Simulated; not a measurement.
## Fe(100) / 3 layers LiF / Fe(100): current against voltage

Wanted: I(V), the biased transmission and the potential profile of Fe(100) / 3 layers LiF / Fe(100).

Calculated with an electronic-structure code; plane-wave DFT, PBE+D3(BJ), PAW files, collinear spin; relaxation of a short slab with its lowest layers held; PAW set soft_1, in the first sound run; inputs show where later runs differ.

This is a report of a sequence of runs, with most program output left out.

### 1. Starting point

The cell holds 14 atoms: 8 Fe, 3 F and 3 Li. Cell: a = 2.866 Å, b = 2.866 Å, c = 33.398 Å, α = 90.0°, β = 90.0°, γ = 90.0°. It derives from LiF and Fe. Vacuum lies along c.

### 2. Relaxing the junction's middle

The distances at the junction aren't known in advance. A short slab of four layers a side finds them cheaply; its lowest layers are held. D3(BJ) dispersion is added in case the barrier binds weakly; it also acts between the metal's atoms, where it tends to overbind.

input.yaml

```yaml
crystal:
  lattice:
    - [2.8665, 0.0, 0.0]
    - [0.0, 2.8665, 0.0]
    - [0.0, 0.0, 33.3978480599]
  atoms:
    - { symbol: Fe, position: [0.5, 0.5, 0.1796522934], spin: 3.0 }
    - { symbol: Fe, position: [0.0, 0.0, 0.222566735], spin: 3.0 }
    - { symbol: Fe, position: [0.5, 0.5, 0.2654811766], spin: 3.0 }
    - { symbol: Fe, position: [0.0, 0.0, 0.3083956182], spin: 3.0 }
    - { symbol: F, position: [0.0, 0.0, 0.3952275601] }
    - { symbol: Li, position: [0.5, 0.5, 0.3952275601] }
    - { symbol: F, position: [0.5, 0.5, 0.4550869266] }
    - { symbol: Li, position: [0.0, 0.0, 0.4550869266] }
    - { symbol: F, position: [0.0, 0.0, 0.5149462932] }
    - { symbol: Li, position: [0.5, 0.5, 0.5149462932] }
    - { symbol: Fe, position: [0.0, 0.0, 0.601778235], spin: 3.0 }
    - { symbol: Fe, position: [0.5, 0.5, 0.6446926766], spin: 3.0 }
    - { symbol: Fe, position: [0.0, 0.0, 0.6876071182], spin: 3.0 }
    - { symbol: Fe, position: [0.5, 0.5, 0.7305215598], spin: 3.0 }
magnetization:
  spin_polarized: true
kpoints:
  mp_grid: { grid: [9, 9, 1] }
hamiltonian:
  xc: pbe
  dispersion: d3bj
  pseudopotentials: { kind: paw, paw: { folder: soft_1 } }
scf:
  occupations: { method: fermi_dirac, width: 0.1 }
relax:
  f_tol: 0.03
  max_steps: 80
  constraints: [{ sites: [0, 1] }]
output:
  write_potential: true
  write_density: true
  volumetric_format: npy
```

Command:

```sh
> dft run input.yaml --threads 4 --pin off --max-ram 15360MiB --backend cpu --events-out ev --progress --plain --runs-dir out
```

It took 13 min on 4 threads of Arm Neoverse V1, shared host; peak memory 1.3 GiB; 52 min of CPU time.

Step by step (22 of 23):

| step | energy less that of the first step (eV) | largest force component (eV/Å) |
| --- | --- | --- |
| 1 | 0.0000 | 4.6845 |
| 2 | -0.0329 | 1.2668 |
| 3 | -0.0632 | 1.2258 |
| 4 | -0.2191 | 0.9114 |
| 5 | -0.1880 | 0.2793 |
| 6 | -0.2962 | 0.5616 |
| 7 | -0.1866 | 0.1620 |
| 8 | -0.1812 | 1.1000 |
| 9 | -0.3063 | 0.1225 |
| 10 | -0.3198 | 0.2514 |
| 11 | -0.3351 | 0.4967 |
| 13 | -0.3911 | 0.5653 |
| 14 | -0.4180 | 0.4367 |
| 15 | -0.4519 | 0.2981 |
| 16 | -0.4802 | 0.1545 |
| 17 | -0.4955 | 0.1904 |
| 18 | -0.4990 | 0.1779 |
| 19 | -0.5010 | 0.1198 |
| 20 | -0.4988 | 0.5009 |
| 21 | -0.5022 | 0.1331 |
| 22 | -0.5024 | 0.0296 |
| 23 | -0.5024 | 0.0297 |

Relaxation steps 5, 7, 8, 20 were tried and not accepted.

The atoms that moved most (Å):

```csv
atom,dx,dy,dz,length
Fe12,0.000,0.000,-1.398,1.398
Fe13,0.000,0.000,-1.353,1.353
Fe14,0.000,0.000,-1.344,1.344
Fe11,0.000,0.000,-1.286,1.286
F9,0.000,0.000,-0.690,0.690
Li6,0.000,0.000,-0.686,0.686
F7,0.000,0.000,-0.667,0.667
Li8,0.000,0.000,-0.667,0.667
```

The relaxed structure:

```cif
data_structure
_symmetry_space_group_name_H-M 'P 1'
_symmetry_Int_Tables_number 1
_cell_length_a 2.8665
_cell_length_b 2.8665
_cell_length_c 33.3978
_cell_angle_alpha 90.000
_cell_angle_beta 90.000
_cell_angle_gamma 90.000
_cell_volume 274.42
loop_
_atom_site_label
_atom_site_type_symbol
_atom_site_fract_x
_atom_site_fract_y
_atom_site_fract_z
_atom_site_occupancy
Fe1 Fe 0.50000 0.50000 0.17965 1
Fe2 Fe 0.00000 0.00000 0.22257 1
Fe3 Fe 0.50000 0.50000 0.26744 1
Fe4 Fe 0.00000 0.00000 0.30683 1
F5 F 0.00000 0.00000 0.37591 1
Li6 Li 0.50000 0.50000 0.37468 1
F7 F 0.50000 0.50000 0.43511 1
Li8 Li 0.00000 0.00000 0.43512 1
F9 F 0.00000 0.00000 0.49428 1
Li10 Li 0.50000 0.50000 0.49575 1
Fe11 Fe 0.00000 0.00000 0.56327 1
Fe12 Fe 0.50000 0.50000 0.60282 1
Fe13 Fe 0.00000 0.00000 0.64710 1
Fe14 Fe 0.50000 0.50000 0.69029 1
```

Numbers from this step:

```
free energy             : -38890.5599 eV
energy at zero smearing : -38890.3867 eV
Fermi energy            : 5.571 eV
magnetization           : 21.74 μB
absolute magnetization  : 22.70 μB
```

One spacing between layers goes from 2.90 Å at the start to 2.26 Å. The largest force component on a free atom ends at 0.030 eV/Å, under the tolerance of 0.03, after 23 steps.

### 3. Current against voltage

Bulk layers are now laid under and over the relaxed middle, so that the leads repeat exactly. The density is solved on a 7×7 mesh with one point along the slab's normal, since vacuum closes the cell; the transmission takes a finer 18×18 mesh, because tunnelling weighs small parts of the zone. The current is taken at 300 K, and the energy step of 0.036 eV resolves that Fermi function; the density is filled with the wider smearing of 0.1 eV, which the coarser mesh needs. The outer part of each lead acts as a reservoir.

This step: plane-wave DFT, PBE, PAW files, collinear spin; density and current solved under bias between two reservoirs (Landauer), middle relaxed in a short slab, bulk layers laid on; PAW set soft_1.

System of this step: Fe(100) / 3 layers LiF / Fe(100). The cell holds 37 atoms: 31 Fe, 3 F and 3 Li. Cell: a = 2.866 Å, b = 2.866 Å, c = 63.964 Å, α = 90.0°, β = 90.0°, γ = 90.0°. It derives from LiF and Fe. Regions: left lead, 16 atoms (16 Fe); barrier, 6 atoms (3 F and 3 Li); right lead, 15 atoms (15 Fe). Vacuum lies along c.

input.yaml

```yaml
crystal:
  lattice:
    - [2.8665, 0.0, 0.0]
    - [0.0, 2.8665, 0.0]
    - [0.0, 0.0, 63.9643074964]
  atoms:
    - { symbol: Fe, position: [0.5, 0.5, 0.109436032], spin: 3.0 }
    - { symbol: Fe, position: [0.0, 0.0, 0.1318430595], spin: 3.0 }
    - { symbol: Fe, position: [0.5, 0.5, 0.1542500871], spin: 3.0 }
    - { symbol: Fe, position: [0.0, 0.0, 0.1766571146], spin: 3.0 }
    - { symbol: Fe, position: [0.5, 0.5, 0.1990641422], spin: 3.0 }
    - { symbol: Fe, position: [0.0, 0.0, 0.2214711697], spin: 3.0 }
    - { symbol: Fe, position: [0.5, 0.5, 0.2438781972], spin: 3.0 }
    - { symbol: Fe, position: [0.0, 0.0, 0.2662852248], spin: 3.0 }
[... 25 atom lines left out ...]
    - { symbol: Fe, position: [0.5, 0.5, 0.8233428854], spin: 3.0 }
    - { symbol: Fe, position: [0.0, 0.0, 0.8457499129], spin: 3.0 }
    - { symbol: Fe, position: [0.5, 0.5, 0.8681569405], spin: 3.0 }
    - { symbol: Fe, position: [0.0, 0.0, 0.890563968], spin: 3.0 }
magnetization:
  spin_polarized: true
kpoints:
  mp_grid: { grid: [7, 7, 1] }
hamiltonian:
  xc: pbe
  pseudopotentials: { kind: paw, paw: { folder: soft_1 } }
scf:
  occupations: { method: fermi_dirac, width: 0.1 }
  max_iter: 80
output:
  current_voltage:
    leads: [[5, 7], [30, 32]]
    bias: [0.25, 0.5, 1.0]
    kmesh: [18, 18]
    de: 0.036
    electrode_ends: [15, 22]
  write_potential: true
  write_density: true
  volumetric_format: npy
  elf: true
```

Wall time 1.5 h (4 threads); peak memory 7.2 GiB.

Numbers from this step:

- free energy: -141938.6441 eV
- energy at zero smearing: -141938.1041 eV
- Fermi energy: 12.13 eV
- magnetization: 73.51 μB
- absolute magnetization: 77.18 μB
- conductance at 0 V: 2.83e11 S/m²
- conductance at 0 V per cell: 3.00e-4 G₀
- current at 0.25 V: 2.54e-9 A
- voltage drop at 0.25 V: 0.2499 V
- current at 0.5 V: 4.43e-9 A
- voltage drop at 0.5 V: 0.4998 V
- current at 1 V: 8.13e-9 A
- voltage drop at 1 V: 0.9994 V
- cell area: 8.217 Å²
- I/V at the lowest positive bias, per cell: 1.31e-4 G₀

Cell area 8.217 Å². Table of current through one cell by bias:

```
bias (V)  I (nA)  current ampere up (nA)  current_ampere down (nA)
   0.000       0                       0                         0
   0.250    2.54                    1.10                      1.43
   0.500    4.43                    2.52                      1.90
   1.000    8.13                    6.44                      1.70
```

Curves for up to five of the biases; the window between the two Fermi levels is ±V/2. The transmission per spin, zone mean, spin up by energy, zero at the mean Fermi level; read off at these points:

```
energy (eV)     0 V  0.25 V   0.5 V     1 V
     -0.792       -       -       -  3.5e-4
     -0.684       -       -       -  5.7e-4
     -0.576       -       -       -  3.7e-4
     -0.468       -       -  1.7e-4  2.4e-4
     -0.324       -  1.4e-4  1.4e-4  2.0e-4
     -0.216  1.2e-4  1.2e-4  1.3e-4  1.8e-4
     -0.108  1.1e-4  1.1e-4  1.2e-4  1.7e-4
      0.000  1.1e-4  1.1e-4  1.3e-4  1.5e-4
      0.108  1.1e-4  1.1e-4  1.2e-4  1.5e-4
      0.180  4.9e-4  1.2e-4  1.2e-4  1.5e-4
      0.216  3.3e-4  1.2e-4  1.1e-4  2.5e-4
      0.324       -  2.1e-4  1.3e-4  1.6e-4
      0.468       -       -  1.9e-4  1.5e-4
      0.576       -       -       -  1.5e-4
      0.684       -       -       -  1.5e-4
      0.792       -       -       -  1.8e-4
```

Curves for up to five of the biases; the window between the two Fermi levels is ±V/2. Transmission per spin, zone mean, spin down against energy, zero at the mean Fermi level; read off at these points:

```
energy (eV)     0 V  0.25 V   0.5 V     1 V
     -0.792       -       -       -  1.9e-4
     -0.720       -       -       -  1.8e-4
     -0.648       -       -       -  2.3e-4
     -0.612       -       -       -  2.7e-4
     -0.540       -       -  1.8e-4  2.8e-5
     -0.468       -       -  2.5e-4  1.4e-4
     -0.396       -  2.4e-4  2.8e-4  4.7e-5
     -0.360       -  2.5e-4  2.7e-4  3.3e-5
     -0.288  2.7e-4  2.9e-4  2.3e-4  6.8e-5
     -0.216  3.5e-4  3.8e-4  2.6e-4  4.8e-5
     -0.144  4.3e-4  3.0e-4  1.2e-4  3.4e-5
     -0.108  5.1e-4  3.4e-4  7.0e-5  2.4e-5
     -0.072  6.8e-4  2.8e-4  6.1e-5  2.1e-5
     -0.036  3.9e-4  1.5e-4  5.9e-5  1.6e-5
      0.000  4.5e-4  1.1e-4  4.6e-5  2.0e-5
      0.036  4.9e-4  6.7e-5  4.6e-5  1.1e-5
      0.108  3.4e-4  5.5e-5  4.2e-5  1.1e-5
      0.144  4.5e-5  4.9e-5  2.4e-5  1.3e-5
      0.216  3.2e-5  4.7e-5  1.6e-5  1.4e-5
      0.288  2.8e-5  9.3e-6  9.3e-6  1.8e-5
      0.360       -  1.1e-5  1.1e-4  2.2e-5
      0.396       -  8.7e-6  1.4e-5  2.2e-5
      0.468       -       -  5.7e-6  2.4e-5
      0.540       -       -  7.3e-6  3.9e-5
      0.612       -       -       -  1.5e-4
      0.648       -       -       -  1.6e-5
      0.720       -       -       -  2.3e-5
      0.792       -       -       -  4.5e-5
```

Table of open channels of the leads at 0 V, zone mean by energy, zero at the Fermi level:

```
energy (eV)  channels left up  channels_left down  channels right up  channels_right down
     -0.288              2.19                1.19               2.19                 1.23
     -0.252              2.20                1.13               2.20                 1.14
     -0.216              2.17                1.12               2.17                 1.10
     -0.180              2.20                1.04               2.20                 1.06
     -0.144              2.18                1.03               2.18                 1.03
     -0.108              2.10               0.994               2.10                0.981
     -0.072              2.07               0.969               2.06                0.981
     -0.036              2.07               0.858               2.06                0.870
      0.000              1.93               0.883               1.93                0.870
      0.036              1.91               0.870               1.91                0.870
      0.072              1.76               0.815               1.76                0.815
      0.108              1.54               0.796               1.54                0.821
      0.144              1.44               0.846               1.44                0.821
      0.180              1.23               0.883               1.23                0.883
      0.216              1.21               0.907               1.21                0.907
      0.252              1.13               0.858               1.13                0.858
      0.288              1.10               0.895               1.10                0.895
```

Hartree potential energy less that at 0 V, planar mean against z:

```
z (Å)  0.25 V (eV)  0.5 V (eV)  1 V (eV)
    2       0.0449      0.0900     0.180
    4       0.0919       0.184     0.368
    6        0.123       0.246     0.492
    8        0.122       0.244     0.488
   10        0.122       0.244     0.488
   12        0.122       0.244     0.488
   14        0.122       0.244     0.488
   16        0.122       0.244     0.487
   18        0.122       0.243     0.487
   20        0.122       0.244     0.488
   22        0.122       0.244     0.488
   24        0.122       0.244     0.488
   26        0.122       0.244     0.488
   28        0.122       0.245     0.490
   30       0.0967       0.193     0.387
   32       0.0243      0.0486    0.0972
   34      -0.0553      -0.110    -0.221
   36       -0.121      -0.241    -0.482
   38       -0.128      -0.256    -0.512
   40       -0.128      -0.256    -0.512
   42       -0.128      -0.256    -0.512
   44       -0.128      -0.256    -0.512
   46       -0.128      -0.256    -0.512
   48       -0.128      -0.256    -0.511
   50       -0.128      -0.256    -0.512
   52       -0.128      -0.256    -0.512
   54       -0.128      -0.256    -0.512
   56       -0.128      -0.256    -0.512
   58       -0.129      -0.257    -0.515
   60      -0.0971      -0.194    -0.387
   62      -0.0498     -0.0998    -0.198
```

Spin density in the ca plane at fractional y = 0.000, with atoms of Fe and F and Li within 0.2 Å of it.

Ten even steps from '0' (0.0 e/Å³) to '9' (5.2 e/Å³), each cell a mean:
```
16620000000000000000000037500001462000014510
01100000000000000000000001100000110000001100
00000000000000000000000000000000000000000000
00000000000000000000000000000000000000000000
00000000000000000000000000000000000000000000
00000000000000000000000000000000000000000000
03310000000000000000000013200000231000002310
28930000000000000000000049710001683000016730
```
Columns run along c (16.0 Å, from fractional 0.44 to 0.69 of the cell), rows up along a (2.9 Å). Atoms in or near the plane, at fractional coordinates: Fe at (0.44, 0.00), F at (0.48, 0.00), Li at (0.51, 0.00), F at (0.54, 0.00), Fe at (0.58, 0.00), Fe at (0.62, 0.00), Fe at (0.67, 0.00).

Valence density in the ca plane at fractional y = 0.000, with atoms of Fe and F and Li within 0.2 Å of it. It is the smooth field of the valence electrons, not physical close to the nuclei.

Values in e/Å³, 5 rows by 16 columns, each cell a mean:
```
 9  2  2  3  1  1  3  3  2 10  0  4  7  0  6  5
 1  0  0  0  0  0  0  0  0  1  0  0  0  0  0  0
 0  0  0  0  0  0  0  0  0  0  0  0  0  0  0  0
 1  0  0  1  0  0  1  1  0  1  0  1  1  0  1  1
14  4  3  5  2  2  4  5  2 16  0  7 11  0 10  8
```
Columns run along c (16.0 Å, from fractional 0.44 to 0.69 of the cell), rows up along a (2.9 Å). Atoms in or near the plane, at fractional coordinates: Fe at (0.44, 0.00), F at (0.48, 0.00), Li at (0.51, 0.00), F at (0.54, 0.00), Fe at (0.58, 0.00), Fe at (0.62, 0.00), Fe at (0.67, 0.00).

Electrostatic potential energy in the ca plane at fractional y = 0.000, with atoms of Fe and F and Li within 0.2 Å of it. With pseudopotentials it is smooth inside the atoms' cores, unlike the true potential.

Ten even steps from '0' (-45 eV) to '9' (14 eV), each cell a mean:
```
97300289972003899500159942379744798323896100
99633699985337999743479986799977899868998533
99988999999889999988899999999999999999999888
99999999999999999999999999999999999999999999
99999999999999999999999999999999999999999999
99866899997568999865689998999988999989999756
98411489973115999620269963489865799535997311
97200179961003899400048831269732697212895100
```
Columns run along c (16.0 Å, from fractional 0.34 to 0.59 of the cell; values clipped at the 3rd and 97th percentile), rows up along a (2.9 Å). Atoms in or near the plane, at fractional coordinates: Fe at (0.36, 0.00), Fe at (0.40, 0.00), Fe at (0.44, 0.00), F at (0.48, 0.00), Li at (0.51, 0.00), F at (0.54, 0.00), Fe at (0.58, 0.00).

The biased cycles converged, and the potential of a lead differs from one period to the next by at most 46 meV, within some hundredths of an eV as wanted.

By hand: at 1 V the transmission averages 1.0e-4 per spin between −V/2 and V/2, so I ≈ G0 T V = 7.748×10⁻⁵ S × 1.0e-4 × 1 V = 7.9e-9 A, against 8.1e-9 A from the program's sum.

### 4. Differences of the sweep

This step: plane-wave DFT, PBE, PAW files, collinear spin; density and current solved under bias between two reservoirs (Landauer), differences of the sweep; PAW set soft_1.

dI/dV by differences against bias:

```csv
bias (V),dI/dV by differences (G0 a cell)
0.125,1.3e-4
0.375,9.8e-5
0.750,9.6e-5
```

(Continued in part 2 of 2.)

[Logs are printed without paths, hosts, clocks, repeated set-up lines and the standing remarks that a program may print on its own settings, such as how far it seeks lower states.]

[Hosts, paths, dates, database ids (printed as entryN), source tags and the programs' standing remarks are cut or masked in the printed files.]
